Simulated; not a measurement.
# SnSeS (1T monolayer (Janus)): the gap up the ladder of methods, part 2 of 2

Aim: the gap of SnSeS (1T monolayer (Janus)) at several levels of theory on one structure, with the time that each takes.

Density functionals, hybrids and G0W0, plane waves, PAW. Known limits of the many-body steps: finite bands, screening cutoff and k mesh; no spin-orbit coupling in G0W0; screening cutoff under 40 eV in some runs; crude mesh.

So far. Step 5 (HSE06 on the 6×6×1 mesh): Over mesh and listed points the gap is 1.668 eV, from k = Γ to k = (0.500, 0.000, 0.000). The least direct gap found is 2.104 eV, at k = (0.500, 0.000, 0.000). HSE06 against PBE: 1.668 − 0.973 = +0.695 eV, with the same mesh, files and cutoff, and both edges at the same k points. The program's warnings for this run: xc potential rough in thin density. Step 6 (PBE0 on the 6×6×1 mesh): Over mesh and listed points the gap is 2.346 eV, from k = Γ to k = (0.500, 0.000, 0.000).

In doubt: masses and optical values from hybrid runs of this build are listed as unsure (step 8), which bears on the screening that GW takes from such a start.

## (7) G0W0@PBE, 6×6×1 mesh, 706 empty bands, screening to 90 eV, PAW set soft_1 files

G0W0 replaces the xc potential by a self-energy built once from the orbitals of the start. Levels are corrected in the window of bands that the input names, at points of the mesh.

This step: G0W0 on PBE, plane waves, PAW; PAW set soft_1.

input.yaml

```yaml
crystal:
  lattice:
    - [3.7883324457, 0.0, 0.0]
    - [-1.8941662229, 3.280792136, 0.0]
    - [0.0, 0.0, 29.3]
  atoms:
    - { symbol: Sn, position: [0.0, 0.0, 0.5026720531] }
    - { symbol: S, position: [0.3333333333, 0.6666666667, 0.5523797942] }
    - { symbol: Se, position: [0.6666666667, 0.3333333333, 0.4476202058] }
  periodic: [true, true, false]
kpoints:
  mp_grid: { grid: [6, 6, 1] }
hamiltonian:
  xc: pbe
  pseudopotentials: { kind: paw, paw: { folder: soft_1 } }
scf:
  occupations: { method: fixed }
  convergence: { dr2_threshold: 1.0e-10 }
gw:
  n_empty_bands: 706
  ecut_chi: 90.0
  qp_bands: [v2, c2]
  qp_kpoints: band_edges
  screening: { model: contour_deformation }
```

Run with:

```bash
$ dft run input.yaml --threads 8 --pin off --max-ram 17510MiB --backend cpu --events-out ev --progress --plain --runs-dir out
```

Numbers of over 12 decimals in the logs are rounded to 6 here.

What it wrote:

```text
[...]
Crystal: 3 atoms, lattice volume = 364.162 Å³
Basis set: ecut = 420 eV, 7093 PW (Γ)
Bands: 22, of which v1, the nominal top of the filled ones, is band 18 counted from 1 (17 counted from 0)
Symmetry: 6 space group operations
[...]
k-points: 7 of 36 (time reversal used)
[...]
1    20     -2.2159    -7.8040    -3.7642   -12.0489  0.7653    -1.7314    -1.7352  root
[...]
6    17     -7.1599   -17.2952     2.2125   -14.4306  0.6855    -7.8324    -7.8119  root
     6    18     -7.0215   -17.1464     1.9543   -14.5229  0.7016    -7.7172    -7.6906  root
     6    19     -4.2242   -11.1704    -3.2200   -14.9754  0.7279    -3.6267    -3.6392  root
     6    20     -0.7616    -7.8341    -4.0655   -12.4252  0.7449    -0.2213    -0.2359  root
[key lines of the parts left out:]
SCF converged after 12 iterations
Free energy (F): -12396.470070 eV
Fermi energy:    -6.252219 eV
```

Wall time 9.2 min (8 threads of Arm Neoverse V1, shared host); peak memory 14 GiB; 71 min of CPU time.

Numbers from this step:

* bands summed: 724
* plane waves in the screening matrix: 651
* G0W0 gap over the corrected points: 2.074 eV
* k of the valence top: 0, 0, 0
* k of the conduction bottom: 0, -0.5, 0
* starting gap on the mesh: 0.9725 eV
* Z at the valence top: 0.7188
* Z at the conduction bottom: 0.7454
* least direct G0W0 gap over the corrected points: 2.466 eV

Over 6 of 7 irreducible mesh points the G0W0 gap is 2.074 eV, from k = Γ to k = (0.000, -0.500, 0.000). The PBE gap of this run on the mesh is 0.973 eV. The two states that bound the G0W0 gap lie that far apart at the start, so the correction of the gap is 2.074 − 0.973 = +1.101 eV.

## (8) G0W0@HSE06, 6×6×1 mesh, 328 empty bands, screening to 54 eV, PAW set soft_1 files

This step: G0W0 on HSE06, plane waves, PAW; PAW set soft_1.

Changes to input.yaml since step 7:

```diff
@@ -13,3 +13,3 @@
 hamiltonian:
-  xc: pbe
+  xc: hse06
   pseudopotentials: { kind: paw, paw: { folder: soft_1 } }
@@ -17,6 +17,5 @@
   occupations: { method: fixed }
-  convergence: { dr2_threshold: 1.0e-10 }
 gw:
-  n_empty_bands: 706
-  ecut_chi: 90.0
+  n_empty_bands: 328
+  ecut_chi: 54.0
   qp_bands: [v2, c2]
```

What it wrote:

```text
[...]
Crystal: 3 atoms, lattice volume = 364.162 Å³
Basis set: ecut = 420 eV, 7093 PW (Γ)
Bands: 22, of which v1, the nominal top of the filled ones, is band 18 counted from 1 (17 counted from 0)
Symmetry: 6 space group operations
[...]
k-points: 7 of 36 (time reversal used)
[...]
1    19     -3.7324   -11.4255    -2.8573   -15.0847  0.7813    -2.9173    -2.9306  root
     1    20     -1.9007    -7.4648    -3.3491   -11.3513  0.7968    -1.3586    -1.3633  root
[...]
6    17     -7.8670   -17.3216     2.1147   -15.0758  0.7431    -7.9985    -7.9981  root
     6    18     -7.6778   -17.1770     1.9025   -15.1157  0.7531    -7.8371    -7.8365  root
     6    19     -3.9776   -10.8307    -2.8497   -14.4725  0.7772    -3.1727    -3.1857  root
     6    20     -0.3619    -7.4694    -3.5586   -11.5917  0.7943     0.2058     0.2018  root
[key lines of the parts left out:]
Free energy (F): -12402.605573 eV
Fermi energy:    -6.811752 eV
```

Run time: 4.3 min. Hardware: 8 threads; peak memory 5.3 GiB; 32 min of CPU time.

This step gave:

```
bands summed                                    : 346
plane waves in the screening matrix             : 323
G0W0 gap over the corrected points              : 2.482 eV
k of the valence top                            : 0, 0, 0
k of the conduction bottom                      : 0, -0.5, 0
starting gap on the mesh                        : 1.668 eV
Z at the valence top                            : 0.7668
Z at the conduction bottom                      : 0.7913
least direct G0W0 gap over the corrected points : 2.930 eV
```

Over 6 of 7 irreducible mesh points the G0W0 gap is 2.482 eV, from k = Γ to k = (0.000, -0.500, 0.000). The HSE06 gap of this run on the mesh is 1.668 eV. The two states that bound the G0W0 gap lie that far apart at the start, so the correction of the gap is 2.482 − 1.668 = +0.814 eV. G0W0@HSE06 against G0W0@PBE with 346 bands (a further run, in the table below): 2.482 − 2.035 = +0.447 eV, with the same mesh, files and cutoffs, and both edges at the same k points.

## (9) All levels together

Each gap is the least one over the points named; times are wall times on shared hosts, not benchmarks. A G0W0 time includes the run's own self-consistent start. Runs with listed points see these and the mesh alone, so an edge that moves elsewhere is missed. Rows marked * are further runs, not shown as steps, whose inputs differ from the G0W0 step on the same start in the columns given; solver thresholds can differ too. Rows marked ? have an edge level that the program doubts. Symmetry makes (0.500, 0.000, 0.000) and (0.000, -0.500, 0.000) one point.

```
     level   mesh       files, cutoff  bands summed, screening                            points  gap (eV)  valence top       conduction bottom  least direct gap (eV)     time
       PBE  6×6×1  soft_1 PAW, 420 eV                        -                     mesh and path     0.973            Γ   (0.500, 0.000, 0.000)                  1.365      3 s
   PBE+SOC  9×9×1  soft_1 PAW, 420 eV                        -                     mesh and path     0.844            Γ   (0.500, 0.000, 0.000)                  1.357     27 s
    r2SCAN  9×9×1  soft_1 PAW, 500 eV                        -            mesh and listed points     1.267            Γ   (0.500, 0.000, 0.000)                  1.666    6.2 s
     HSE06  6×6×1  soft_1 PAW, 420 eV                        -            mesh and listed points     1.668            Γ   (0.500, 0.000, 0.000)                  2.104     44 s
      PBE0  6×6×1  soft_1 PAW, 420 eV                        -            mesh and listed points     2.346            Γ   (0.500, 0.000, 0.000)                  2.794     44 s
G0W0@PBE*?  6×6×1  soft_1 PAW, 420 eV               134, 27 eV    6 of 7 irreducible mesh points     2.024            Γ  (0.000, -0.500, 0.000)                  2.476     22 s
 G0W0@PBE*  6×6×1  soft_1 PAW, 420 eV               346, 54 eV    6 of 7 irreducible mesh points     2.035            Γ  (0.000, -0.500, 0.000)                  2.450  1.7 min
  G0W0@PBE  6×6×1  soft_1 PAW, 420 eV               724, 90 eV    6 of 7 irreducible mesh points     2.074            Γ  (0.000, -0.500, 0.000)                  2.466  9.2 min
 G0W0@PBE*  9×9×1  soft_1 PAW, 420 eV               346, 54 eV  10 of 12 irreducible mesh points     2.145            Γ   (0.000, 0.444, 0.000)                  2.551  5.7 min
 G0W0@PBE*  3×3×1  soft_1 PAW, 420 eV               346, 54 eV    2 of 3 irreducible mesh points     2.201            Γ   (0.000, 0.333, 0.000)                  2.376     27 s
G0W0@HSE06  6×6×1  soft_1 PAW, 420 eV               346, 54 eV    6 of 7 irreducible mesh points     2.482            Γ  (0.000, -0.500, 0.000)                  2.930  4.3 min
```

## (10) Summary of results

| Quantity | Value |
| --- | --- |
| PBE, over mesh and path | 0.973 eV |
| PBE+SOC, over mesh and path | 0.844 eV |
| r2SCAN, over mesh and listed points | 1.267 eV |
| HSE06, over mesh and listed points | 1.668 eV |
| PBE0, over mesh and listed points | 2.346 eV |
| G0W0@PBE (724 bands, 6×6×1), over 6 of 7 irreducible mesh points | 2.074 eV |
| G0W0@HSE06, over 6 of 7 irreducible mesh points | 2.482 eV |
| known limits | finite bands, screening cutoff and k mesh; no spin-orbit coupling in G0W0; screening cutoff under 40 eV in some runs; crude mesh |

In words: The rows run from 0.844 eV (PBE+SOC) to 2.482 eV (G0W0@HSE06). They differ in mesh, plane-wave cutoff, bands and screening cutoff of G0W0 and the points over which the gap was sought as well as in level, so only pairs that share these are like for like. HSE06 against PBE: 1.668 − 0.973 = +0.695 eV, with the same mesh, files and cutoff, and both edges at the same k points. PBE0 against HSE06: 2.346 − 1.668 = +0.678 eV, with the same mesh, files and cutoff, and both edges at the same k points. G0W0@HSE06 against G0W0@PBE with 346 bands: 2.482 − 2.035 = +0.447 eV, with the same mesh, files and cutoffs, and both edges at the same k points. G0W0@PBE (724 bands, 6×6×1) moves the gap of its own start on the mesh by 2.074 − 0.973 = +1.101 eV, between the same two levels. Both edges that PBE shows over mesh and path lie at k points where levels were corrected. Levels at other points were not corrected, so a lower G0W0 gap elsewhere in the zone is not ruled out. G0W0@HSE06 moves the gap of its own start on the mesh by 2.482 − 1.668 = +0.814 eV, between the same two levels. Both edges that HSE06 shows over mesh and listed points lie at k points where levels were corrected. Levels at other points were not corrected, so a lower G0W0 gap elsewhere in the zone is not ruled out. What spin-orbit coupling does to the G0W0 levels was not computed, so no sum with the G0W0 gap is formed. For G0W0@PBE: from 134 bands and 27 eV to 724 bands and 90 eV the gap moves by 2.074 − 2.024 = +0.050 eV (rung by rung 2.024, 2.035, 2.074 eV); bands and screening cutoff rise together, so their parts are not told apart. An edge row is in doubt in the run with 134 bands, so no limit is drawn and it is not known. The other G0W0 rows are shown at one basis each (346 bands), so their distance from the limit is not known here. With the 9×9×1 mesh in place of the 6×6×1 mesh and all else as in the G0W0@PBE row with 346 bands, the gap differs by 2.145 − 2.035 = +0.110 eV, and that of the start by 1.034 − 0.973 = +0.061 eV; an edge lies at another k point, so this need not be the shift of one pair of states. With the 3×3×1 mesh in place of the 6×6×1 mesh and all else as in the G0W0@PBE row with 346 bands, the gap differs by 2.201 − 2.035 = +0.166 eV, and that of the start by 1.448 − 0.973 = +0.475 eV; an edge lies at another k point, so this need not be the shift of one pair of states. The G0W0 runs are scalar-relativistic. G0W0 is shown with one set of atomic data (soft_1 PAW), so the error from the files is not known here. A screening cutoff under 40 eV is crude: G0W0@PBE with 134 bands at 27 eV. The 3×3×1 mesh is crude for this cell: the images of its supercell lie only 11 Å apart. Failed or unusable runs of this series, left out of the table: G0W0@PBE (6×6×1 mesh, soft_1 PAW files, 420 eV, 1297 empty bands) reached its time limit after 25 min.

[Paths, hosts, dates, memory and timing lines, banners, echoed tables and standing remarks are left out of the program output.]

[Logs are printed without paths, hosts, clocks, repeated set-up lines and the standing remarks that a program may print on its own settings, such as how far it seeks lower states.]

[Runs of the session that timed out or met a known fault of the program may be left out.]

[Cells called generated may have been cut or substituted from an entry of the Crystallography Open Database or the Materials Project.]

[Hosts, paths, dates, database ids (printed as entryN), source tags and the programs' standing remarks are cut or masked in the printed files.]
